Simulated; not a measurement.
# How fast states decay through Y2Zn2AsPO2, part 2 of 2

A new crystal, Y2Zn2AsPO2: structure, gap and complex bands. It is built by putting As for part of the P in the YZnPO structure of space group R-3m, with the volume rescaled by atomic radii. The parent structure comes from the Materials Project.

LDA DFT, plane waves, PAW files (the session's first sound run).

So far, gap on the k-mesh (eV): step 3 (band edges) 0.775.

The structure was built from a prototype and need not be the compound's stable phase.

### Step 7. Band edges at another level, cutoff 1142.88 eV

This step: LDA DFT, plane waves, norm-conserving files.

The edges again with norm-conserving files, at the same atoms. Against that run the cutoff is 1143 eV against 420.

The input, input.yaml:

```yaml
crystal:
  lattice:
    - [1.9227998636, 1.1101290188, 10.0030283119]
    - [-1.9227998636, 1.1101290188, 10.0030283119]
    - [0.0, -2.2202580377, 10.0030283119]
  atoms:
    - { symbol: "Y", position: [0.3800315575, 0.3800315575, 0.3800315575] }
    - { symbol: "Y", position: [0.6218025683, 0.6218025683, 0.6218025683] }
    - { symbol: Zn, position: [0.1931378078, 0.1931378078, 0.1931378078] }
    - { symbol: Zn, position: [0.8027874075, 0.8027874075, 0.8027874075] }
    - { symbol: As, position: [0.8891976187, 0.8891976187, 0.8891976187] }
    - { symbol: P, position: [0.1111230032, 0.1111230032, 0.1111230032] }
    - { symbol: O, position: [0.3064386603, 0.3064386603, 0.3064386603] }
    - { symbol: O, position: [0.6954813767, 0.6954813767, 0.6954813767] }
kpoints:
  mp_grid: { grid: [8, 8, 8] }
  band_path: { path: [VBM, CBM], npoints: 30 }
scf:
  occupations: { method: fixed }
hamiltonian:
  xc: lda
  pseudopotentials: { kind: nc }
output:
  eigenvalues: true
```

Run with:

```sh
> dft run input.yaml --threads 2 --pin off --max-ram 4096MiB --backend cpu --events-out ev --progress --plain --runs-dir out
```

The job ended after 1.8 min (2 threads of AMD EPYC 9R45, shared host; peak memory 1.4 GiB).

Numbers from this step:

```yaml
free_energy: -17576.1065 eV
fermi_energy: 12.52 eV
gap_on_the_k_mesh: 0.7846 eV
direct_gap_on_path: 1.183 eV
```

The electronic bands at the labelled points (eV, zero at the Fermi level (highest filled level under fixed occupations); v1 is the highest filled band, c1 the lowest empty one):

| point | v4 | v3 | v2 | v1 | c1 | c2 | c3 | c4 |
| --- | --- | --- | --- | --- | --- | --- | --- | --- |
| VBM | -0.99 | -0.99 | 0.00 | 0.00 | 1.18 | 1.73 | 2.17 | 2.17 |
| halfway | -2.71 | -2.37 | -1.77 | -1.26 | 1.76 | 2.13 | 2.52 | 2.76 |
| CBM | -3.61 | -3.03 | -2.98 | -2.61 | 0.76 | 1.91 | 2.28 | 2.92 |

The searched edges give 0.758 eV, under the 0.785 eV of the mesh, which misses an edge.

### Step 8. Complex bands at another level, cutoff 1142.88 eV

This step: LDA DFT, plane waves, norm-conserving files; complex bands by layer matching along the plane's normal.

The complex bands at that level, over its own gap, at (0, 0) and (-0.3047, 0.3073).

The input, input.yaml:

```yaml
crystal:
  lattice:
    - [3.845599727, 0.0, 0.0]
    - [1.922799864, 3.330387057, 0.0]
    - [1.922799864, -1.110129019, 10.003028312]
  atoms:
    - { symbol: "Y", position: [0.760063115, 0.6199684425, 0.8599053275] }
    - { symbol: "Y", position: [0.2436051366, 0.3781974317, 0.1345922951] }
    - { symbol: Zn, position: [0.3862756156, 0.8068621922, 0.4205865766] }
    - { symbol: Zn, position: [0.605574815, 0.1972125925, 0.5916377775] }
    - { symbol: As, position: [0.7783952374, 0.1108023813, 0.3324071439] }
    - { symbol: P, position: [0.2222460064, 0.8888769968, 0.6666309904] }
    - { symbol: O, position: [0.6128773206, 0.6935613397, 0.0806840191] }
    - { symbol: O, position: [0.3909627534, 0.3045186233, 0.9135558699] }
kpoints:
  mp_grid: { grid: [8, 8, 8] }
scf:
  occupations: { method: fixed }
hamiltonian:
  xc: lda
  pseudopotentials: { kind: nc }
output:
  eigenvalues: true
  transmission:
    leads: [[0, 0]]
    kpoints: [[0.0, 0.0], [-0.3047, 0.3073]]
    e_range: [-1.0, 1.76]
    de: 0.07
```

The job ended after 90 s (2 threads; peak memory 1.8 GiB).

Numbers from this step:

```yaml
level_to_which_the_leads_are_filled: 0.3923 eV from the Fermi level
decay_constant_at_the_filling_level_zone_centre: 0.1474 Å⁻¹
decay_constant_at_the_filling_level_slowest_listed_point: 0.1473 Å⁻¹
```

K parallel (0, 0); values up to 1.5 1/Å, a degenerate pair printed once or twice; energies at which all values exceed this have no row. The Im kz of the slowest decaying states by energy, zero at the highest filled level on the SCF mesh:

| energy (eV) | decay 1 (Å⁻¹) | decay 2 (Å⁻¹) | decay 3 (Å⁻¹) | decay 4 (Å⁻¹) |
| --- | --- | --- | --- | --- |
| -1.00 | 0.126 | 0.145 | 0.693 | 0.847 |
| -0.86 | 0.164 | 0.277 | 0.695 | 0.838 |
| -0.79 | 0.172 | 0.303 | 0.695 | 0.833 |
| -0.65 | 0.182 | 0.318 | 0.693 | 0.822 |
| -0.58 | 0.186 | 0.316 | 0.691 | 0.816 |
| -0.44 | 0.191 | 0.297 | 0.686 | 0.728 |
| -0.37 | 0.192 | 0.281 | 0.683 | 0.700 |
| -0.23 | 0.192 | 0.229 | 0.653 | 0.676 |
| -0.16 | 0.182 | 0.191 | 0.633 | 0.671 |
| -0.02 | 0.186 | 0.594 | 0.662 | 0.924 |
| 0.12 | 0.177 | 0.206 | 0.557 | 0.652 |
| 0.19 | 0.172 | 0.241 | 0.539 | 0.646 |
| 0.33 | 0.157 | 0.284 | 0.503 | 0.634 |
| 0.40 | 0.147 | 0.298 | 0.485 | 0.628 |
| 0.54 | 0.123 | 0.318 | 0.447 | 0.614 |
| 0.61 | 0.106 | 0.325 | 0.427 | 0.606 |
| 0.75 | 0.0493 | 0.335 | 0.385 | 0.590 |
| 0.89 | 0.336 | 0.342 | 0.573 | 0.899 |
| 0.96 | 0.308 | 0.343 | 0.563 | 0.894 |
| 1.10 | 0.234 | 0.345 | 0.543 | 0.885 |
| 1.17 | 0.170 | 0.344 | 0.532 | 0.880 |
| 1.31 | 0.111 | 0.342 | 0.508 | 0.870 |
| 1.38 | 0.0923 | 0.340 | 0.495 | 0.865 |
| 1.52 | 0.131 | 0.334 | 0.465 | 0.854 |
| 1.59 | 0.164 | 0.331 | 0.447 | 0.848 |
| 1.73 | 0.0112 | 0.190 | 0.325 | 0.405 |

K parallel (-0.3047, 0.3073); values up to 1.5 1/Å, a degenerate pair printed once or twice; energies at which all values exceed this have no row. Im kz of the slowest decaying states against energy, zero at the highest filled level on the SCF mesh:

| energy (eV) | decay 1 (Å⁻¹) | decay 2 (Å⁻¹) | decay 3 (Å⁻¹) | decay 4 (Å⁻¹) |
| --- | --- | --- | --- | --- |
| -1.00 | 0.308 | 0.311 | 0.311 | 1.12 |
| -0.86 | 0.307 | 0.313 | 0.313 | 1.14 |
| -0.72 | 0.305 | 0.314 | 0.314 | 1.14 |
| -0.58 | 0.301 | 0.313 | 0.313 | 1.11 |
| -0.44 | 0.296 | 0.311 | 0.312 | 1.09 |
| -0.30 | 0.288 | 0.308 | 0.309 | 1.07 |
| -0.16 | 0.279 | 0.304 | 0.305 | 1.05 |
| -0.02 | 0.268 | 0.298 | 0.299 | 1.03 |
| 0.12 | 0.254 | 0.291 | 0.292 | 1.01 |
| 0.26 | 0.236 | 0.282 | 0.284 | 0.989 |
| 0.40 | 0.213 | 0.271 | 0.273 | 0.970 |
| 0.47 | 0.198 | 0.265 | 0.267 | 0.961 |
| 0.61 | 0.155 | 0.250 | 0.252 | 0.944 |
| 0.75 | 0.0404 | 0.231 | 0.234 | 0.926 |
| 0.89 | 0.209 | 0.212 | 0.908 | 0.913 |
| 1.03 | 0.143 | 0.200 | 0.201 | 0.890 |
| 1.17 | 0.166 | 0.195 | 0.196 | 0.873 |
| 1.31 | 0.166 | 0.186 | 0.187 | 0.855 |
| 1.45 | 0.153 | 0.171 | 0.172 | 0.837 |
| 1.59 | 0.125 | 0.147 | 0.148 | 0.819 |
| 1.73 | 0.106 | 0.111 | 0.800 | 0.805 |

At the listed wavevectors the last open channel is at -0.02 eV and the next at +0.82 eV on the grid. At +0.40 eV, the grid energy nearest the filling level (the middle of the gap on the SCF mesh), the slowest state at the listed wavevectors decays with κ = 0.147 Å⁻¹, its amplitude falling by e over 6.8 Å; the first such run, plane (001), gave 0.146 Å⁻¹ over as many of its listed wavevectors.

### Step 9. Outcome

| Item | Value |
| --- | --- |
| band gap | 0.758 eV |
| least decay constant at mid-gap, normal to (001) | 0.145 Å⁻¹ |
| least decay constant at mid-gap, normal to (101) | 0.114 Å⁻¹ |
| least decay constant on a mesh, normal to (001) | 0.148 Å⁻¹ |
| least decay constant, norm-conserving files | 0.147 Å⁻¹ |

**Reading.** With LDA, the slowest decay at the wavevectors tried is κ = 0.114 Å⁻¹, normal to (101). Through such a film the transmission near mid-gap falls as exp(−2κd), a factor of ten every 10 Å. The decay depends on direction: 1.3 times faster normal to (001). A free electron under a barrier of half the gap would need a mass of 0.13 mₑ to decay at this rate. With norm-conserving files the gap goes from 0.758 to 0.758 eV and the decay constant, over the first 2 listed wavevectors, from 0.146 to 0.147 Å⁻¹. The compound is made up by substitution; its stability against other phases and against distortions of the cell's symmetry was not tested. A semilocal functional narrows gaps, so real decay constants are likely larger.

[Logs are printed without paths, hosts, clocks, repeated set-up lines and the standing remarks that a program may print on its own settings, such as how far it seeks lower states.]

[Hosts, paths, dates, database ids (printed as entryN), source tags and the programs' standing remarks are cut or masked in the printed files.]

[New means built here by substitution; the compound itself may be known and measured.]
